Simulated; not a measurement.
## Stack of 1T-NbS2 under 1T-PbCl2, unshifted in a perpendicular field

Wanted: the out-of-plane response of the stack of 1T-NbS2 under 1T-PbCl2, unshifted. A positive field points along +c.

Program: an electronic-structure code. Level of theory: plane-wave DFT, r2SCAN-D4, built-in PAW. Results are calculated unless marked as measured.

### Step 1. Set-up

The cell holds 6 atoms: 2 S, 1 Nb, 2 Cl and 1 Pb. Its edges and angles: a = 3.357 Å, b = 3.357 Å, c = 49.569 Å, α = 90.0°, β = 90.0°, γ = 120.0°. Regions: layer 1: 1T-NbS2, 3 atoms (2 S and 1 Nb); layer 2: 1T-PbCl2, 3 atoms (2 Cl and 1 Pb). Vacuum lies along c.

### Step 2. Relaxing the slab

The starting cell is a guess, so the in-plane lattice and the atoms are relaxed first, with the slab cut off from its images along the normal.

input.yaml reads:

```yaml
crystal:
  lattice:
    - [3.357321, 0.0, 0.0]
    - [-1.6786605, 2.9075252747, 0.0]
    - [0.0, 0.0, 49.569116644]
  atoms:
    - { symbol: S, position: [0.6666666667, 0.3333333333, 0.4065031085] }
    - { symbol: Nb, position: [0.0, 0.0, 0.4400401733], spin: 1.0 }
    - { symbol: S, position: [0.3333333333, 0.6666666667, 0.4735772382] }
    - { symbol: Cl, position: [0.6666666667, 0.3333333333, 0.5351074853] }
    - { symbol: Pb, position: [0.0, 0.0, 0.5643021884] }
    - { symbol: Cl, position: [0.3333333333, 0.6666666667, 0.5934968915] }
  periodic: [true, true, false]
magnetization:
  spin_polarized: true
kpoints:
  mp_grid: { grid: [12, 12, 1] }
hamiltonian:
  xc: r2scan
  dispersion: d4
scf:
  occupations: { method: fermi_dirac, width: 0.05 }
  convergence: { dr2_threshold: 1.0e-09 }
relax:
  f_tol: 0.004
  max_steps: 90
  cell: {}
output:
  write_potential: true
  write_density: true
  volumetric_format: npy
```

The run is started by

```bash
> dft run input.yaml --threads 4 --pin off --max-ram 12288MiB --backend cpu --events-out ev --progress --plain --runs-dir out
```

Numbers of over 12 decimals in the logs are rounded to 6 here.

Output:

```text
Warning: relax.cell: scf.convergence.dr2_threshold = 1e-9 eV is looser than the 1.61594895888e-10 eV advised for a relaxation that steers and ends on the stress (1e-10 eV for each atom of the cell: 6, times the square of relax.cell.stress_2d_tol = 0.05 N/m over 19.3 Å (the atoms' height at the walk's start and 5 Å past either face), 2.595e-2 GPa, over a crystal's default 0.05). What an SCF threshold leaves in a stress goes as its square root, and in the free energy as the threshold itself, and one threshold admits the most on a small cell: [figures from the program's tests cut] Set scf.convergence.dr2_threshold to 1.61594895888e-10 eV or tighter. [rest of the remark cut]
Engine: dft, aarch64-unknown-linux-gnu
Pseudopotentials: kind: paw
Pseudopotential: S, paw, valence charge 6, recommended cutoff 500 eV (meta_gga), S.paw
Pseudopotential: Nb, paw, valence charge 13, recommended cutoff 500 eV (meta_gga), Nb.paw
Pseudopotential: Cl, paw, valence charge 7, recommended cutoff 500 eV (meta_gga), Cl.paw
Pseudopotential: Pb, paw, valence charge 14, recommended cutoff 500 eV (meta_gga), Pb.paw
Functional definition: r2SCAN
  parameter k0 = 0.174
  parameter k1 = 0.065
  parameter a1 = 4.9479
  exchange = r2scan_x(k0 = k0, k1 = k1, a1 = a1)
  correlation = r2scan_c
Crystal: 6 atoms, lattice volume = 483.869 Å³
Basis set: ecut = 500 eV, 12217 PW (Γ), exchange–correlation on 100×100×1500 points (64 copies of the dense FFT grid, shifted against one another)
Bands: 33, of which v1, the nominal top of the filled ones, is band 27 counted from 1 (26 counted from 0)
Symmetry: 6 space group operations
Space group: P3m1 (ITA 156), of the structure as read, at distance tolerance 7.9e-5 Å
Magnetic group: BNS 156.49 (UNI 1279), of the structure as read, at distance tolerance 7.9e-5 Å
k-points: 19 of 144 (time reversal used)
Non-local potential: S, projectors of the file, l = 0: 2, l = 1: 2, l = 2: 2
Non-local potential: Nb, projectors of the file, l = 0: 3, l = 1: 2, l = 2: 2, l = 3: 1
Non-local potential: Cl, projectors of the file, l = 0: 2, l = 1: 2, l = 2: 2
Non-local potential: Pb, projectors of the file, l = 0: 2, l = 1: 2, l = 2: 2, l = 3: 2
PAW form: soft (Blöchl's): semilocal exchange-correlation on the pseudo side does not see the compensation charge
PAW frozen core: S, regenerated for the run's functional (the file was generated under x = pbe(κ = 0.804, μ = 0.219515), c = pbe(β = 0.066725))
PAW frozen core: Nb, regenerated for the run's functional (the file was generated under x = pbe(κ = 0.804, μ = 0.219515), c = pbe(β = 0.066725))
PAW frozen core: Cl, regenerated for the run's functional (the file was generated under x = pbe(κ = 0.804, μ = 0.219515), c = pbe(β = 0.066725))
PAW frozen core: Pb, regenerated for the run's functional (the file was generated under x = pbe(κ = 0.804, μ = 0.219515), c = pbe(β = 0.066725))
PAW one-centre angular grid: S, 302 points (default); XC on 160 Gauss nodes
PAW one-centre angular grid: Nb, 590 points (default); XC on 160 Gauss nodes
PAW one-centre angular grid: Cl, 302 points (default); XC on 160 Gauss nodes
PAW one-centre angular grid: Pb, 590 points (default); XC on 160 Gauss nodes
Starting moments: Σ|m| = 1 μB on 1 of 6 sites
Initial wavefunctions: pseudopotential atomic-orbital guess
Functional: x = r2scan, c = r2scan; τ floored in thin density (d = 2e-4 eV/Å³)
SCF iter   1: F=—  HF=-20466.002977 eV  |F-HF|=—  |Δ(HF+E_count)|=         —  Δρ=1.44e-2 (↑1.44e-2 ↓1.23e-2)  dr2=1.91e1  dr2_τ=6.47e-2  dr2_m=3.22e-2  M=0.542 μB ∫|m|=0.665 μB  β_m=0.66  ethr=3.10e-3  ⟨swp⟩=19.9  Hψ=11603  notcnv=0  defer=1
Mixer restart at iter 1: flushing history
preconditioner: auto → LDOS  [metal: Δε(μ)=0.030 eV  Ē_g=12.689 eV  σ=0.050 eV  W_gap=0.15  n_scr=28 (ndim 8)  ℏωp=11.3 eV  f_vac=0.736  D(μ)=4.35/eV (n_scr^D=20)]
spin=Collinear: LDOS preconditioning applied to the charge; magnetization (m = ρ↑ − ρ↓) channel mixes plain (no charge-response kernel on spin).
SCF iter   2: F=—  HF=-20465.419383 eV  |F-HF|=—  |Δ(HF+E_count)|=   5.84e-1  Δρ=9.44e-3 (↑9.44e-3 ↓8.66e-3)  dr2=1.12e1  dr2_τ=8.69e-3  dr2_m=7.26e-3  M=0.449 μB ∫|m|=0.618 μB  β_m=0.30  ethr=3.10e-3  ⟨swp⟩=3.7  Hψ=2954  notcnv=0  defer=36  κ⁻¹=1.0e0(r=1)
SCF iter   3: F=—  HF=-20465.193888 eV  |F-HF|=—  |Δ(HF+E_count)|=   2.25e-1  Δρ=5.80e-3 (↑5.80e-3 ↓4.34e-3)  dr2=2.73e0  dr2_τ=3.09e-3  dr2_m=1.30e-2  M=0.313 μB ∫|m|=0.514 μB  β_m=0.30  ethr=3.10e-3  ⟨swp⟩=4.2  Hψ=3166  notcnv=0  defer=36  κ⁻¹=2.2e-2(r=2)
SCF iter   4: F=—  HF=-20465.164428 eV  |F-HF|=—  |Δ(HF+E_count)|=   2.95e-2  Δρ=5.05e-3 (↑5.05e-3 ↓3.66e-3)  dr2=1.16e0  dr2_τ=1.30e-3  dr2_m=1.15e-2  M=0.259 μB ∫|m|=0.465 μB  β_m=0.77  ethr=3.10e-3  ⟨swp⟩=1.8  Hψ=1985  notcnv=0  defer=35  κ⁻¹=2.2e-2(r=3)
SCF iter   5: F=—  HF=-20465.087751 eV  |F-HF|=—  |Δ(HF+E_count)|=   7.67e-2  Δρ=1.46e-3 (↑1.46e-3 ↓1.33e-3)  dr2=1.20e-1  dr2_τ=3.72e-4  dr2_m=4.76e-4  M=0.228 μB ∫|m|=0.378 μB  β_m=1.00  ethr=2.19e-3  ⟨swp⟩=2.9  Hψ=2152  notcnv=0  defer=37  κ⁻¹=4.5e-4(r=4)
SCF iter   6: F=—  HF=-20465.101757 eV  |F-HF|=—  |Δ(HF+E_count)|=         —  Δρ=1.40e-3 (↑1.40e-3 ↓1.25e-3)  dr2=2.20e-2  dr2_τ=4.39e-4  dr2_m=1.15e-3  M=0.169 μB ∫|m|=0.250 μB  β_m=1.00  ethr=2.27e-4  ⟨swp⟩=3.2  Hψ=2658  notcnv=0  defer=37  κ⁻¹=4.5e-4(r=4)
SCF iter   7: F=—  HF=-20465.102528 eV  |F-HF|=—  |Δ(HF+E_count)|=   7.71e-4  Δρ=9.62e-4 (↑8.61e-4 ↓9.62e-4)  dr2=9.60e-3  dr2_τ=1.22e-4  dr2_m=7.34e-4  M=0.121 μB ∫|m|=0.170 μB  β_m=0.54  ethr=4.15e-5  ⟨swp⟩=2.9  Hψ=2519  notcnv=0  defer=38  κ⁻¹=2.7e-4(r=5)
SCF iter   8: F=—  HF=-20465.104124 eV  |F-HF|=—  |Δ(HF+E_count)|=   1.60e-3  Δρ=4.57e-4 (↑3.62e-4 ↓4.57e-4)  dr2=2.17e-3  dr2_τ=1.92e-5  dr2_m=4.30e-4  M=0.034 μB ∫|m|=0.045 μB  β_m=0.30  ethr=1.81e-5  ⟨swp⟩=2.9  Hψ=2563  notcnv=0  defer=36  κ⁻¹=3.7e-5(r=6)
SCF iter   9: F=—  HF=-20465.102628 eV  |F-HF|=—  |Δ(HF+E_count)|=   1.50e-3  Δρ=2.32e-4 (↑1.44e-4 ↓2.32e-4)  dr2=8.77e-4  dr2_τ=5.31e-6  dr2_m=8.99e-5  M=0.002 μB ∫|m|=0.012 μB  β_m=0.50  ethr=4.10e-6  ⟨swp⟩=2.9  Hψ=2443  notcnv=0  defer=36  κ⁻¹=9.7e-6(r=7)
SCF iter  10: F=—  HF=-20465.102055 eV  |F-HF|=—  |Δ(HF+E_count)|=   5.73e-4  Δρ=1.06e-4 (↑8.47e-5 ↓1.06e-4)  dr2=4.68e-4  dr2_τ=2.39e-6  dr2_m=1.99e-5  M=-0.010 μB ∫|m|=0.017 μB  β_m=1.00  ethr=1.65e-6  ⟨swp⟩=2.6  Hψ=2292  notcnv=0  defer=36  κ⁻¹=3.1e-6(r=8)
[...]
SCF iter   1: F=—  HF=-20470.094561 eV  |F-HF|=—  |Δ(HF+E_count)|=         —  Δρ=7.50e-5 (↑7.46e-5 ↓7.50e-5)  dr2=1.56e-5  dr2_τ=2.78e-5  dr2_m=2.14e-7  M=-0.999 μB ∫|m|=1.145 μB  β_m=1.00  ethr=1.03e-7  ⟨swp⟩=6.5  Hψ=16108  notcnv=0
preconditioner: auto → LDOS  [metal: Δε(μ)=0.069 eV  Ē_g=11.481 eV  σ=0.050 eV  W_gap=0.33  n_scr=26 (ndim 8)  ℏωp=10.3 eV  f_vac=0.736  D(μ)=1.13/eV (n_scr^D=8)]
spin=Collinear: LDOS preconditioning applied to the charge; magnetization (m = ρ↑ − ρ↓) channel mixes plain (no charge-response kernel on spin).
SCF iter   2: F=—  HF=-20470.094751 eV  |F-HF|=—  |Δ(HF+E_count)|=   1.90e-4  Δρ=5.16e-5 (↑5.14e-5 ↓5.16e-5)  dr2=7.62e-6  dr2_τ=2.28e-6  dr2_m=1.16e-8  M=-0.999 μB ∫|m|=1.145 μB  β_m=1.00  ethr=2.94e-8  ⟨swp⟩=3.1  Hψ=2574  notcnv=0  κ⁻¹=1.0e0(r=1)
SCF iter   3: F=—  HF=-20470.094847 eV  |F-HF|=—  |Δ(HF+E_count)|=   9.64e-5  Δρ=2.89e-5 (↑2.89e-5 ↓2.88e-5)  dr2=2.22e-6  dr2_τ=7.13e-7  dr2_m=8.54e-10  M=-0.999 μB ∫|m|=1.145 μB  β_m=1.00  ethr=1.44e-8  ⟨swp⟩=2.8  Hψ=2512  notcnv=0  κ⁻¹=8.1e-2(r=2)
SCF iter   4: F=—  HF=-20470.094910 eV  |F-HF|=—  |Δ(HF+E_count)|=   6.34e-5  Δρ=5.04e-6 (↑4.96e-6 ↓5.04e-6)  dr2=2.24e-7  dr2_τ=2.24e-8  dr2_m=1.68e-9  M=-0.999 μB ∫|m|=1.145 μB  β_m=1.00  ethr=4.18e-9  ⟨swp⟩=2.7  Hψ=2518  notcnv=0  κ⁻¹=1.1e-2(r=3)
SCF iter   5: F=—  HF=-20470.094913 eV  |F-HF|=—  |Δ(HF+E_count)|=   2.96e-6  Δρ=2.65e-6 (↑2.52e-6 ↓2.65e-6)  dr2=8.27e-8  dr2_τ=5.61e-9  dr2_m=6.05e-10  M=-0.999 μB ∫|m|=1.145 μB  β_m=1.00  ethr=4.22e-10  ⟨swp⟩=3.4  Hψ=2700  notcnv=0  κ⁻¹=3.0e-3(r=4)
SCF iter   6: F=—  HF=-20470.094914 eV  |F-HF|=—  |Δ(HF+E_count)|=   4.24e-7  Δρ=9.21e-7 (↑9.03e-7 ↓9.21e-7)  dr2=6.96e-9  dr2_τ=4.39e-10  dr2_m=5.09e-11  M=-0.999 μB ∫|m|=1.145 μB  β_m=1.00  ethr=1.56e-10  ⟨swp⟩=2.7  Hψ=2440  notcnv=0  κ⁻¹=3.1e-4(r=5)
SCF iter   7: F=—  HF=-20470.094914 eV  |F-HF|=—  |Δ(HF+E_count)|=   9.16e-9  Δρ=4.90e-7 (↑4.90e-7 ↓4.42e-7)  dr2=1.74e-9  dr2_τ=9.92e-11  dr2_m=7.62e-12  M=-0.999 μB ∫|m|=1.145 μB  β_m=1.00  ethr=1.31e-11  ⟨swp⟩=2.9  Hψ=2615  notcnv=0  κ⁻¹=4.5e-5(r=6)
SCF iter   8: F=—  HF=-20470.094914 eV  |F-HF|=—  |Δ(HF+E_count)|=   3.49e-9  Δρ=1.62e-7 (↑1.62e-7 ↓1.16e-7)  dr2=1.73e-10  dr2_τ=7.27e-12  dr2_m=1.56e-11  M=-0.999 μB ∫|m|=1.145 μB  β_m=1.00  ethr=3.29e-12  ⟨swp⟩=2.4  Hψ=2457  notcnv=0  κ⁻¹=4.7e-6(r=7)
SCF iter   9: F=-20470.094914 eV  HF=-20470.094914 eV  |F-HF|=4.47e-10  |Δ(HF+E_count)|=  5.24e-10  Δρ=5.94e-8 (↑5.21e-8 ↓5.94e-8)  dr2=2.93e-11  dr2_τ=1.35e-12  dr2_m=2.33e-12  M=-0.999 μB ∫|m|=1.145 μB  ethr=1.00e-12  ⟨swp⟩=10.8  Hψ=10102  notcnv=0
SCF 9 converged in 9 iterations: F = -20470.094914 eV  dr2 = 2.93e-11
relax step   9: F+E_penalty+E_count = -20470.09491367 eV  Δ(F+E_penalty+E_count) = -4.299e-3 eV  max|allowed force component| = 1.072e-3 eV/Å  Δτ_max = 0.0000 Å  P = -0.003 N/m  Ω = 579.441 Å³  fix = [c, alpha, beta]  reactions: c -0.000 N/m  stress off target by 2.61e-3 N/m on what of the cell is left free  SCF on the basis re-selected at this cell (its energy is not comparable with the rows above)  (9 SCF iters)
basis re-selected at this cell: Δ(F+E_penalty+E_count) = -4.299e-3 eV, ΔP = +0.006 N/m vs the last step (what re-selecting the basis moved, of the pressure what is left beyond the Pulay correction that the steps carried, after the strain that the cell walked since its last selection, with what the two solves' SCF thresholds leave and, on support functions, any second-order correction that the steps lacked; it is no measure of the basis error at this ecutwfc). The dense FFT grid was sized anew with the basis: this SCF ran on 27×27×375 points, the steps before it on 25×25×375, so part of this shift can come from that change (see relax.cell in the input reference). [rest of the remark cut]
WARN: The output density's exchange-correlation potential varies sharply where the density is thin. Do not read a vacuum level from v_tot or v_xc, or from such a field of the output density. On a cell that repeats whose density bears no net charge and no dipole along the vacuum's axis use v_es (v_loc + v_h of the components); under efield.dipole_correction with no amplitude use v_es + v_field, which holds any externa [...]
SCF converged after 9 iterations
Stability not checked: this state was not tested for a lower state beside it, because the mixer in use, unlike msr1, does not test its closes by its own steps (another_mixer; see scf.mixing.algorithm and scf.lower_state_search)
Magnetization: -0.9993 μB (26.0003 up, 26.9997 down)
Absolute magnetization: 1.1444 μB (∫|ρ↑−ρ↓|, with the PAW one-centre terms)
Spin contamination: 0.0202 ħ² per cell (⟨S²⟩ above its minimum at these occupations)
Per-site moments (μB) at R_I (Å): [(0.00754461, 1.044540), (-0.658172, 1.043591), (0.00731778, 1.043591), (0.000270284, 1.171412), (-0.000135166, 1.171412), (-8.193300308444842e-5, 1.171904)]
Free energy (F): -20470.094914 eV
Harris-Foulkes:  -20470.094914 eV  (|F-HF|=4.47e-10)
Internal energy: -20470.085584 eV  (E = F + TS)
E sigma→0 (E₀):  -20470.090249 eV
Entropy (-TS):   -0.009330 eV (-1.555 meV/atom)
Fermi energy:    -5.593483 eV
--- Per-component energies (eV) ---
  E_band       = -1025.144818
  E_kinetic    = 1210.648335
  E_local      = -187671.593494  (includes V_loc(G=0)·N_el)
  E_nonlocal   = 582.079400
  E_hartree    = 93044.267842
  E_xc         = -769.602741
  E_vxc        = -839.166570  (∫ρ·V_xc dr)
  E_paw        = -16070.937293  (= ΣΔE_a)
  E_vpaw       = -443.918838  (= ΣTr[D̂ρ^β])
  E_aug_tail   = 0.000097  (compensation charges beyond the density's cutoff)
  E_vtau       = 48.270456  (kinetic-family band-sum trace: ∫τ·v_τ [+ j·A + Jᵃ·Aᵃ] dr)
  E_ewald      = 89205.283006
  E_disp       = -0.511460  (pairwise vdW)
  E_core_change = 0.280725  (= ΣΔE_core)
  E_smearing   = -0.009330  (= −TS)
  E_closure    = 0.000000  (closes the sum)
  Σ components = -20470.094914   (vs F -20470.094914, Δ=0.00e0)
--- Forces (eV/Å), atoms counted from 1 ---
  atom   1  S      0.00000000    -0.00000000     0.00107075
  atom   2  Nb     0.00000000     0.00000000     0.00029100
  atom   3  S     -0.00000000     0.00000000    -0.00101355
  atom   4  Cl     0.00000000    -0.00000000     0.00005817
  atom   5  Pb     0.00000000    -0.00000000    -0.00016824
  atom   6  Cl     0.00000000     0.00000000    -0.00024657
  max |Σ_I F_I| component: 8.44e-6 eV/Å
--- 2D stress c σ (N/m, compression-positive) ---
       -0.002611       0.000000       0.000000
        0.000000      -0.002611      -0.000000
        0.000000      -0.000000      -0.000000
  P = ½ c Tr σ = -0.0026 N/m
--- Band table (eV; the first three rows and the last of 38) ---
  k-point 0 ↑: bands = [... 23 lower, -7.2101, -6.8494, -6.8494, -5.2533, -5.2533, -3.8477, -3.0612, -1.6398, ... 2 higher]
  k-point 1 ↑: bands = [... 23 lower, -7.3191, -7.1150, -7.0720, -5.1259, -4.9938, -3.7762, -2.8306, -1.9469, ... 2 higher]
  k-point 2 ↑: bands = [... 23 lower, -7.5846, -7.4710, -6.9981, -5.0536, -4.5153, -3.6192, -2.5407, -2.3944, ... 2 higher]
  k-point 18 ↓: bands = [... 23 lower, -8.7836, -8.5124, -8.0644, -5.6925, -4.6739, -4.6668, -3.9610, -3.9175, ... 2 higher]
  the weakly bound empty levels are not read free of the cell's end (no_gap_told)
--- Relaxed structure (8 steps of the walk, 8 accepted, 1 SCFs on fresh bases) ---
  F+E_penalty+E_count = -20470.09491367 eV   max|allowed force component| = 1.072e-3 eV/Å   (the final SCF, on the basis selected at the relaxed cell)
  cell:  # Å, volume = 579.4407 Å³
    - [3.673953, 0, 0]
    - [-1.836976, 3.181737, 0]
    - [0, 0, 49.569116644]
  atoms:
    - { symbol: S, position: [0.666667, 0.333333, 0.410633] }
    - { symbol: Nb, position: [-2.849303338738478e-18, 0, 0.438535] }
    - { symbol: S, position: [0.333333, 0.666667, 0.466351] }
    - { symbol: Cl, position: [0.666667, 0.333333, 0.527733] }
    - { symbol: Pb, position: [2.880093879719608e-18, 0, 0.565824] }
    - { symbol: Cl, position: [0.333333, 0.666667, 0.603951] }
```

Run time: 11 min. Hardware: 4 threads of Arm Neoverse V1, shared host; peak memory 2.3 GiB; 44 min of CPU time.

Relaxation path:

```tsv
step	energy less that of the first step (eV)	largest force component (eV/Å)	volume (Å³)
1	0.0000	7.7738	483.87
2	-2.8649	4.3380	494.31
3	-4.3627	1.6973	506.34
4	-4.8724	0.5734	542.37
5	-4.9582	0.2812	564.51
6	-4.9871	0.0776	575.59
7	-4.9886	0.0086	579.70
8	-4.9886	0.0014	579.44
9*	-4.9929	0.0011	579.44
```

Relaxation steps marked * repeat the geometry before them on a plane-wave basis chosen anew for their cell, so energy and pressure can jump there.

Forces are held to the 6 operations that the run works with; a distortion that breaks them can't arise in this run.

```tsv
cell as run	before	after	change
a (Å)	3.357	3.674	+9.4 %
b (Å)	3.357	3.674	+9.4 %
```

The atoms that moved most (Å, along periodic axes as changes of fractional coordinates times the final cell, across vacuum about the mean position):

```tsv
atom	dx	dy	dz	length
Cl6	0.000	0.000	0.518	0.518
Cl4	0.000	0.000	-0.366	0.366
S3	0.000	0.000	-0.358	0.358
S1	0.000	0.000	0.205	0.205
Pb5	0.000	0.000	0.075	0.075
Nb2	0.000	0.000	-0.075	0.075
```

Final coordinates:

```cif
data_structure
_symmetry_space_group_name_H-M 'P 1'
_symmetry_Int_Tables_number 1
_cell_length_a 3.6740
_cell_length_b 3.6740
_cell_length_c 49.5691
_cell_angle_alpha 90.000
_cell_angle_beta 90.000
_cell_angle_gamma 120.000
_cell_volume 579.44
loop_
_atom_site_label
_atom_site_type_symbol
_atom_site_fract_x
_atom_site_fract_y
_atom_site_fract_z
_atom_site_occupancy
S1 S 0.66667 0.33333 0.41063 1
Nb2 Nb 0.00000 0.00000 0.43853 1
S3 S 0.33333 0.66667 0.46635 1
Cl4 Cl 0.66667 0.33333 0.52773 1
Pb5 Pb 0.00000 0.00000 0.56582 1
Cl6 Cl 0.33333 0.66667 0.60395 1
```

This step gave:

| Property | Result |
| --- | --- |
| energy at zero smearing | -20470.0902 eV |
| total moment | -0.9993 μB |
| site moments | 0.007545, -0.6582, 0.007318, 2.70e-4, -1.35e-4, -8.19e-5 μB |

Site moment by atom:

```tsv
atom	site moment (μB)
S1	0.008
Nb2	-0.658
S3	0.007
Cl4	0.000
Pb5	0.000
Cl6	0.000
```

The lattice constant a goes from 3.357 to 3.674 Å.

[end of part 1 of 3]

[Logs are printed without paths, hosts, clocks, repeated set-up lines and the standing remarks that a program may print on its own settings, such as how far it seeks lower states.]

[Hosts, paths, dates, database ids (printed as entryN), source tags and the programs' standing remarks are cut or masked in the printed files.]

[Maps of the electrostatic potential energy from the program leave out the sawtooth potential of an applied field or a dipole correction, so their vacuum need not be flat; planar profiles and work functions include it.]
